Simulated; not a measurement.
# Simulated STM of Cr2NF2 MXene, 2 layers, AA

What would an STM show on Cr2NF2 MXene, 2 layers, AA at several biases?

Main program and level: unnamed code; plane-wave DFT, LDA, built-in PAW, in the first sound run; inputs show where later runs differ.

Most raw output is cut from this account.

In doubt: warnings of the run leave room for a lower electronic state (step 2), so energies may not be the lowest and differences between runs may mislead.

### 1. The structure

The cell holds 10 atoms: 4 F, 4 Cr and 2 N. Cell: a = 2.764 Å, b = 2.764 Å, c = 52.170 Å, α = 90.0°, β = 90.0°, γ = 120.0°. Vacuum lies along c.

### 2. Relaxation

The starting cell is a guess, so the in-plane lattice and the atoms are relaxed first, with the slab cut off from its images along the normal.

input.yaml

```yaml
crystal:
  lattice:
    - [2.764476, 0.0, 0.0]
    - [-1.382238, 2.3941064442, 0.0]
    - [0.0, 0.0, 52.1699442574]
  atoms:
    - { symbol: F, position: [0.3333333333, 0.6666666667, 0.3986969949] }
    - { symbol: Cr, position: [0.6666666667, 0.3333333333, 0.4155016417], spin: 2.0 }
    - { symbol: "N", position: [0.0, 0.0, 0.4364100132] }
    - { symbol: Cr, position: [0.3333333333, 0.6666666667, 0.4573183848], spin: 2.0 }
    - { symbol: F, position: [0.6666666667, 0.3333333333, 0.4741230316] }
    - { symbol: F, position: [0.3333333333, 0.6666666667, 0.5258769684] }
    - { symbol: Cr, position: [0.6666666667, 0.3333333333, 0.5426816152], spin: -2.0 }
    - { symbol: "N", position: [0.0, 0.0, 0.5635899868] }
    - { symbol: Cr, position: [0.3333333333, 0.6666666667, 0.5844983583], spin: -2.0 }
    - { symbol: F, position: [0.6666666667, 0.3333333333, 0.6013030051] }
  periodic: [true, true, false]
magnetization:
  spin_polarized: true
kpoints:
  mp_grid: { grid: [11, 11, 1] }
hamiltonian:
  xc: lda
scf:
  occupations: { method: fermi_dirac, width: 0.05 }
  convergence: { dr2_threshold: 1.0e-09 }
relax:
  f_tol: 0.015
  max_steps: 90
  cell: {}
output:
  write_potential: true
  write_density: true
  volumetric_format: npy
```

Started as:

```bash
> dft run input.yaml --threads 4 --pin off --max-ram 6144MiB --backend cpu --events-out ev --progress --plain --runs-dir out
```

It took 18 min on 4 threads of Arm Neoverse N1, shared host; peak memory 1.2 GiB.

Relaxation path:

```tsv
step	energy less that of the first step (eV)	largest force component (eV/Å)	volume (Å³)
1	0.0000	5.4597	345.28
2	-2.7957	3.0905	364.00
3	-4.1880	1.2146	377.10
4	-4.5002	0.5167	375.20
5	-4.5781	0.2979	378.07
6	-4.6085	0.1086	386.12
7	-4.6204	0.1492	388.01
8	-4.6310	0.1233	391.11
9	-4.6341	0.1106	389.39
10	-4.6347	0.0113	390.12
11	-4.6346	0.0053	390.24
12*	-4.8200	0.0068	390.24
13	-4.8256	0.1304	398.05
14	-4.8277	0.0673	398.15
15	-4.8283	0.0043	398.04
16*	-4.8428	0.0044	398.04
17	-4.8426	0.0008	398.18
18*	-4.8428	0.0008	398.18
```

Relaxation steps marked * repeat the geometry before them on a plane-wave basis chosen anew for their cell, so energy and pressure can jump there.

Forces are held to the 6 operations that the run works with; a distortion that breaks them can't arise in this run.

```tsv
cell as run	before	after	change
a (Å)	2.764	2.969	+7.4 %
b (Å)	2.764	2.969	+7.4 %
```

The atoms that moved most (Å, along periodic axes as changes of fractional coordinates times the final cell, across vacuum about the mean position):

```tsv
atom	dx	dy	dz	length
Cr9	0.000	0.000	-0.328	0.328
Cr2	0.000	0.000	0.328	0.328
F5	0.000	0.000	0.243	0.243
F6	0.000	0.000	-0.243	0.243
N8	0.000	0.000	-0.119	0.119
N3	0.000	0.000	0.119	0.119
Cr7	0.000	0.000	0.090	0.090
Cr4	0.000	0.000	-0.090	0.090
```

Numbers from this step:

```yaml
energy_at_zero_smearing: -17217.5453 eV
```

Site moment by atom:

```tsv
atom	site moment (μB)
F1	0.05
Cr2	1.21
N3	-0.06
Cr4	1.21
F5	0.05
F6	-0.05
Cr7	-1.21
N8	0.06
Cr9	-1.21
F10	-0.05
```

The lattice constant a goes from 2.764 to 2.969 Å.

### 3. Band densities for the images

This step: plane-wave DFT, LDA, built-in PAW; Tersoff-Hamann images.

In the Tersoff-Hamann model the current follows the density of the states between the Fermi level and the bias, at the tip's place. That density is a faint tail, so the mesh is dense, empty bands are added and converged tightly, and narrow windows give the spectrum.

The cell differs from the one that the last finished run ended in (c 52.170 → 27.585 Å).

input.yaml

```yaml
crystal:
  lattice:
    - [2.9687018067, 0.0, 0.0]
    - [-1.4843509034, 2.5709711809, 0.0]
    - [0.0, 0.0, 27.5853217169]
  atoms:
    - { symbol: F, position: [0.3333333333, 0.6666666667, 0.3081348874], spin: 0.05 }
    - { symbol: Cr, position: [0.6666666667, 0.3333333333, 0.3520682192], spin: 1.21 }
    - { symbol: "N", position: [0.0, 0.0, 0.3840400719], spin: -0.06 }
    - { symbol: Cr, position: [0.3333333333, 0.6666666667, 0.4160271102], spin: 1.21 }
    - { symbol: F, position: [0.6666666667, 0.3333333333, 0.4598695672], spin: 0.05 }
    - { symbol: F, position: [0.3333333333, 0.6666666667, 0.5401304378], spin: -0.05 }
    - { symbol: Cr, position: [0.6666666667, 0.3333333333, 0.5839728938], spin: -1.21 }
    - { symbol: "N", position: [0.0, 0.0, 0.6159599278], spin: 0.06 }
    - { symbol: Cr, position: [0.3333333333, 0.6666666667, 0.6479317789], spin: -1.21 }
    - { symbol: F, position: [0.6666666667, 0.3333333333, 0.6918651126], spin: -0.05 }
magnetization:
  spin_polarized: true
kpoints:
  mp_grid: { grid: [24, 24, 1] }
hamiltonian:
  xc: lda
scf:
  occupations: { method: fermi_dirac, width: 0.05 }
  convergence: { dr2_threshold: 1.0e-09 }
  n_extra_bands: 18
efield:
  axis: 3
  dipole_correction: true
  ramp_position: 0.97
  ramp_width: 0.06
output:
  band_densities:
    - { e_range: [-1.0, 0] }
    - { e_range: [-1.5, 0] }
    - { e_range: [-2.5, 0] }
    - { e_range: [0, 1.0] }
    - { e_range: [0, 1.5] }
    - { e_range: [0, 2.5] }
    - { e_range: [-3.0, -2.8] }
    - { e_range: [-2.8, -2.6] }
    - { e_range: [-2.6, -2.4] }
    - { e_range: [-2.4, -2.2] }
    - { e_range: [-2.2, -2.0] }
    - { e_range: [-2.0, -1.8] }
    - { e_range: [-1.8, -1.6] }
    - { e_range: [-1.6, -1.4] }
    - { e_range: [-1.4, -1.2] }
    - { e_range: [-1.2, -1.0] }
    - { e_range: [-1.0, -0.8] }
    - { e_range: [-0.8, -0.6] }
    - { e_range: [-0.6, -0.4] }
    - { e_range: [-0.4, -0.2] }
    - { e_range: [-0.2, 0.0] }
    - { e_range: [0.0, 0.2] }
    - { e_range: [0.2, 0.4] }
    - { e_range: [0.4, 0.6] }
    - { e_range: [0.6, 0.8] }
    - { e_range: [0.8, 1.0] }
    - { e_range: [1.0, 1.2] }
    - { e_range: [1.2, 1.4] }
    - { e_range: [1.4, 1.6] }
    - { e_range: [1.6, 1.8] }
    - { e_range: [1.8, 2.0] }
    - { e_range: [2.0, 2.2] }
    - { e_range: [2.2, 2.4] }
    - { e_range: [2.4, 2.6] }
    - { e_range: [2.6, 2.8] }
    - { e_range: [2.8, 3.0] }
  band_residual_tolerance: 0.0001
  dos: { projected: true, e_range: [-5, 4] }
  write_potential: true
  write_density: true
  volumetric_format: npy
basis:
  ecutwfc: "600 eV"
```

It took 18 min on 4 threads; peak memory 5.5 GiB; 72 min of CPU time.

This step gave:

```yaml
energy_at_zero_smearing: -17217.9260 eV
work_function_upper_face: 5.510 eV
dipole_along_the_normal: 2.22e-6 e·Å
decay_constant_at_minus_1_v: 1.336 Å⁻¹
decay_constant_at_minus_1p5_v: 1.359 Å⁻¹
decay_constant_at_minus_2p5_v: 1.383 Å⁻¹
decay_constant_at_plus_1_v: 1.284 Å⁻¹
decay_constant_at_plus_1p5_v: 1.223 Å⁻¹
decay_constant_at_plus_2p5_v: 1.227 Å⁻¹
```

Tip height over the top atom over a1 and a2. Constant current at the density 1.404e-05 e/Å^3, sample bias +1.5 V, tip polarisation 0.4 along the up spin.

Ten even steps from '_' (2.965 Å) to '@' (3.041 Å):
```
______....::----====++++++++====----::....______
____......::----==============----::......______
__......::::--------------------::::......______
......::::::------------------::::::............
::::::::::::----------------::::::::::::::::::::
------------------::----------------------------
--------------::::::::--------------============
======--------::::::--------========++++++++++==
++====------::::::::------====++++++********++++
++++==--------::--------==++++******######******
++++==----------------==++++**################**
++++==--------------==++++**####%%%%%%%%%%####**
++++==------------==++++**##%%%%@@@@@@@@%%%%##**
++====----::----====++**##%%%%@@@@@@@@@@%%%%##**
++==----::::----==++**####%%@@@@@@@@@@@@%%####**
==----::::::----==++**##%%@@@@@@@@@@@@@@%%##**++
----::::::::----==++**##%%@@@@@@@@@@@@%%##**++==
--::......::--==++**####%%@@@@@@@@@@%%####**++==
::........::--==++**####%%@@@@@@@@%%####**++==--
..........::--==++**####%%%%%%%%%%####**++==--::
________..::--==++****####%%%%####****++==--::..
________..::--==++++**##########**++++==--::..__
________..::--====++************++====--::..____
________..::----==++++++++++++++==----::..______
```
Columns: a1 from 0 to 0.958; rows upwards: a2 from 0 to 0.958.

Tip height over the top atom over a1 and a2. Constant current at the density 1.106e-07 e/Å^3, sample bias +1.5 V, tip polarisation 0.4 along the up spin.

Ten even steps from '_' (4.996 Å) to '@' (5.009 Å):
```
____________....::------------::....____________
____________....::----------::....______________
____________..::::--------::::..________________
__________....::----------::....________________
________....::------------::....________________
..........::--------------::....................
......::::----------------::::........::::::::..
::::::::------------------::::::::::::------::::
------------------------------------------------
----------------------------------==========----
------------------------------==++++****++++==--
--------------------------==++**************++==
------::::::::::::------==++****########****++==
----::::......::::------++****%%%%@@%%%%****++--
--::............::----==****%%@@@@@@@@%%****==--
::....______....::----++**##%%@@@@@@%%##**++----
....________....::--==++**##@@@@@@@@##**++==--::
..__________....::--==****##%%@@%%##****==--::..
____________..::----==****##%%%%##****==----::..
____________..::----==++**********++==----::..__
____________..::----==++********++==----::..____
____________..::::----==++++++==----::::..______
____________....::------====------::....________
____________....::--------------::....__________
```
Columns: a1 from 0 to 0.958; rows upwards: a2 from 0 to 0.958.

Tip height over the top atom over a1 and a2. Constant current at the density 1.773e-07 e/Å^3, sample bias +2.5 V, tip polarisation 0.4 along the up spin.

Ten even steps from '0' (4.991 Å) to '9' (5.012 Å):
```
000011233445544332110000
000012233444443322100000
000112234444443221100000
111122334444433221111000
112223344554433222111111
222233445554433222222222
333334455554433333222222
333444555554443333333333
444445555554444444444444
544445555544445555555555
554444444444555666776665
554444444445566777877766
544433334445667888888766
543333333455678999998765
433222233456789999998765
332222233456789999987654
322112233456789999876543
211111223457889998875432
110011223457789987754322
100011223456788876543221
000001223456777765432210
000001223456666654322100
000001223455665543221000
000011233455555433211000
```
Columns: a1 from 0 to 0.958; rows upwards: a2 from 0 to 0.958.

Tip height over the top atom over a1 and a2. Constant current at the density 1.729e-08 e/Å^3, sample bias -1.5 V.

Values in Å, 12 rows by 16 columns, each cell a mean:
```
4.997 4.997 4.997 4.997 4.998 4.998 4.999 4.999 4.999 4.999 4.998 4.998 4.997 4.997 4.997 4.997
4.997 4.997 4.996 4.996 4.997 4.997 4.998 4.998 4.997 4.997 4.996 4.996 4.997 4.997 4.997 4.997
4.998 4.997 4.997 4.996 4.997 4.997 4.997 4.997 4.997 4.997 4.997 4.997 4.998 4.998 4.999 4.998
4.999 4.998 4.997 4.997 4.997 4.998 4.998 4.997 4.997 4.997 4.998 4.999 5.000 5.000 5.000 4.999
5.000 4.999 4.998 4.997 4.998 4.998 4.998 4.998 4.999 4.999 5.001 5.002 5.003 5.003 5.002 5.001
5.001 4.999 4.998 4.997 4.997 4.997 4.998 4.999 5.001 5.002 5.004 5.006 5.007 5.006 5.004 5.002
5.000 4.998 4.997 4.997 4.997 4.997 4.999 5.001 5.004 5.006 5.008 5.009 5.009 5.007 5.005 5.003
4.999 4.998 4.997 4.996 4.997 4.999 5.001 5.003 5.006 5.009 5.011 5.011 5.009 5.007 5.004 5.002
4.998 4.997 4.996 4.997 4.998 5.000 5.002 5.005 5.008 5.010 5.011 5.010 5.007 5.005 5.002 5.000
4.997 4.997 4.997 4.997 4.999 5.000 5.003 5.005 5.007 5.008 5.008 5.006 5.004 5.002 5.000 4.998
4.997 4.997 4.997 4.998 4.999 5.000 5.002 5.003 5.005 5.005 5.004 5.002 5.001 5.000 4.998 4.997
4.997 4.997 4.997 4.997 4.998 4.999 5.001 5.001 5.001 5.001 5.000 5.000 4.998 4.998 4.997 4.997
```
Columns: a1 from 0 to 0.958; rows upwards: a2 from 0 to 0.958.

Density over a1 and a2. Constant height 5 Å over the top atom, sample bias -1.5 V.

Values in units of 1e-8 e/Å³, 12 rows by 16 columns, each cell a mean:
```
1.7 1.7 1.7 1.7 1.7 1.7 1.7 1.7 1.7 1.7 1.7 1.7 1.7 1.7 1.7 1.7
1.7 1.7 1.7 1.7 1.7 1.7 1.7 1.7 1.7 1.7 1.7 1.7 1.7 1.7 1.7 1.7
1.7 1.7 1.7 1.7 1.7 1.7 1.7 1.7 1.7 1.7 1.7 1.7 1.7 1.7 1.7 1.7
1.7 1.7 1.7 1.7 1.7 1.7 1.7 1.7 1.7 1.7 1.7 1.7 1.7 1.7 1.7 1.7
1.7 1.7 1.7 1.7 1.7 1.7 1.7 1.7 1.7 1.7 1.7 1.7 1.7 1.7 1.7 1.7
1.7 1.7 1.7 1.7 1.7 1.7 1.7 1.7 1.7 1.7 1.8 1.8 1.8 1.8 1.7 1.7
1.7 1.7 1.7 1.7 1.7 1.7 1.7 1.7 1.7 1.8 1.8 1.8 1.8 1.8 1.8 1.7
1.7 1.7 1.7 1.7 1.7 1.7 1.7 1.7 1.8 1.8 1.8 1.8 1.8 1.8 1.7 1.7
1.7 1.7 1.7 1.7 1.7 1.7 1.7 1.8 1.8 1.8 1.8 1.8 1.8 1.8 1.7 1.7
1.7 1.7 1.7 1.7 1.7 1.7 1.7 1.8 1.8 1.8 1.8 1.8 1.7 1.7 1.7 1.7
1.7 1.7 1.7 1.7 1.7 1.7 1.7 1.7 1.7 1.8 1.7 1.7 1.7 1.7 1.7 1.7
1.7 1.7 1.7 1.7 1.7 1.7 1.7 1.7 1.7 1.7 1.7 1.7 1.7 1.7 1.7 1.7
```
Columns: a1 from 0 to 0.958; rows upwards: a2 from 0 to 0.958.

Table of local density of states 4 A over the top atom by energy, zero at the Fermi level; values in e/(Å³ eV):

```tsv
energy (eV)	mean over the cell	over F (atom 10)	over Cr (atom 9)	over N (atom 8)
-2.90	7.1e-8	8.4e-8	6.0e-8	6.9e-8
-2.70	5.8e-8	7.2e-8	4.8e-8	5.6e-8
-2.30	2.0e-8	2.6e-8	1.7e-8	1.9e-8
-2.10	2.2e-8	2.7e-8	1.9e-8	2.1e-8
-1.70	1.4e-8	2.1e-8	1.1e-8	1.1e-8
-1.50	9.9e-9	1.8e-8	7.3e-9	4.9e-9
-1.10	1.7e-8	2.0e-8	1.7e-8	1.5e-8
-0.90	2.1e-8	2.5e-8	2.2e-8	1.8e-8
-0.50	0	0	0	0
-0.30	4.3e-7	4.3e-7	4.3e-7	4.3e-7
-0.10	6.3e-7	6.8e-7	6.1e-7	6.2e-7
0.30	1.5e-6	1.6e-6	1.5e-6	1.5e-6
0.50	3.7e-7	4.5e-7	3.4e-7	3.4e-7
0.90	6.3e-7	6.6e-7	6.2e-7	6.1e-7
1.10	7.0e-7	6.9e-7	7.1e-7	7.0e-7
1.50	1.7e-6	1.7e-6	1.7e-6	1.7e-6
1.70	8.3e-7	8.7e-7	8.7e-7	7.6e-7
2.10	2.0e-7	2.3e-7	2.0e-7	1.7e-7
2.30	1.3e-7	1.3e-7	1.2e-7	1.3e-7
2.70	1.7e-6	1.8e-6	1.7e-6	1.6e-6
2.90	2.5e-6	2.6e-6	2.5e-6	2.6e-6
```

Table of spin polarisation of the vacuum states at 4 A by energy, zero at the Fermi level:

```tsv
energy (eV)	mean over the cell	over F (atom 10)	over Cr (atom 9)	over N (atom 8)
-2.90	-0.320	-0.262	-0.397	-0.320
-2.70	0.0795	0.0352	0.137	0.0862
-2.30	-0.131	0.0713	-0.373	-0.194
-2.10	-0.492	-0.390	-0.560	-0.556
-1.70	-0.198	-0.379	-0.0286	-0.0236
-1.50	-0.251	-0.405	-0.0934	0.0559
-1.10	-0.591	-0.514	-0.585	-0.703
-0.90	0.978	0.980	0.980	0.975
-0.50	-	-	-	-
-0.30	-0.996	-0.996	-0.996	-0.996
-0.10	-0.996	-0.996	-0.996	-0.996
0.30	0.326	0.323	0.305	0.350
0.50	0.318	0.390	0.209	0.333
0.90	0.238	0.202	0.277	0.238
1.10	0.146	0.142	0.149	0.145
1.50	0.0750	0.0427	0.0924	0.0901
1.70	0.636	0.621	0.640	0.648
2.10	0.0440	-0.0485	0.132	0.0636
2.30	-0.980	-0.980	-0.978	-0.982
2.70	0.781	0.781	0.792	0.771
2.90	0.616	0.612	0.621	0.615
```

States from 0 to 1 eV. Planar mean of the window's density against height over the top atom:

```tsv
height over the top atom (Å)	planar mean of the window's density (e/Å³)
1.50	4.9e-4
1.75	2.5e-4
2.00	1.3e-4
2.25	6.5e-5
2.50	3.3e-5
2.75	1.7e-5
3.00	8.8e-6
3.25	4.5e-6
3.50	2.4e-6
3.75	1.2e-6
4.00	6.5e-7
4.25	3.4e-7
4.50	1.8e-7
4.75	9.7e-8
5.00	5.2e-8
5.25	2.8e-8
5.50	1.5e-8
5.75	8.2e-9
6.00	4.4e-9
6.25	2.4e-9
6.50	1.3e-9
6.75	7.3e-10
7.00	4.0e-10
```

Projected DOS per atom over height of the atomic layer and energy from the Fermi level. Layers: F Cr N Cr F F Cr N Cr F from below.

Ten even steps from '0' (0.00 states/eV) to '9' (3.62 states/eV), each cell a mean:
```
0110000110
0211001120
0211001120
0212002120
0113003110
0212002120
0413003140
0605005060
0909009090
0305005030
0101001010
0003003000
0503003050
0202002020
0202002020
0202002020
0302002030
0101001010
0000000000
0000000000
0000000000
0000000000
```
Columns: height of the atomic layer (Å) from 8.5 to 19.1 (not evenly spaced); rows upwards: energy from the Fermi level (eV) from -4.97 to 3.92.

Site moment by atom:

```tsv
atom	site moment (μB)
F1	0.06
Cr2	1.78
N3	-0.02
Cr4	-0.98
F5	0.00
F6	0.00
Cr7	0.98
N8	0.02
Cr9	-1.78
F10	-0.06
```

Spin density in the ca plane at fractional y = 0.333, with atoms of Cr and F within 0.2 Å of it.

Values in e/Å³, 5 rows by 16 columns, each cell a mean:
```
 0.1  0.6  0.0  0.0  0.0  0.0  0.0  0.3  0.1  0.0  0.0  0.0  0.0  0.0  0.0  0.0
 0.3  2.1  0.2  0.0  0.0  0.0  0.0  1.1  0.5  0.0 -0.1  0.0  0.0  0.0  0.0  0.0
 0.1  0.6  0.0  0.0  0.0  0.0  0.0  0.3  0.1  0.0  0.0  0.0  0.0  0.0  0.0  0.0
 0.0  0.0  0.0 -0.1  0.0  0.0  0.0  0.0  0.0 -0.1  0.0  0.0  0.0  0.0  0.0  0.0
 0.0  0.0  0.0 -0.1  0.0  0.0  0.0  0.0  0.0 -0.1  0.0  0.0  0.0  0.0  0.0  0.0
```
Columns run along c (16.0 Å, from fractional 0.31 to 0.89 of the cell), rows up along a (3.0 Å). Atoms in or near the plane, at fractional coordinates: Cr at (0.35, 0.67), F at (0.46, 0.67), Cr at (0.58, 0.67), F at (0.69, 0.67).

Band density in the ca plane at fractional y = 0.333, with atoms of Cr and F within 0.2 Å of it.

Ten steps, logarithmic in the rise over the least value, from '0' (0.0 Å⁻³) to '9' (1.4 Å⁻³), each cell a mean:
```
00000000000000000001343211210110000013564210
00000000000000000003676310002431000136887420
00000000000000000003787310003541000147998520
00000000000000000003675310002321000135886420
00000000000000000001333112210000000012553201
00000000000000000000010123420000000000221112
00000000000000000000000134421000000000000023
00000000000000000000110123320000000001221112
```
Columns run along c (16.0 Å, from fractional 0.08 to 0.66 of the cell), rows up along a (3.0 Å). Atoms in or near the plane, at fractional coordinates: Cr at (0.35, 0.67), F at (0.46, 0.67), Cr at (0.58, 0.67).

(Part 1 of 3 ends here.)

[Logs are printed without paths, hosts, clocks, repeated set-up lines and the standing remarks that a program may print on its own settings, such as how far it seeks lower states.]

[Hosts, paths, dates, database ids (printed as entryN), source tags and the programs' standing remarks are cut or masked in the printed files.]
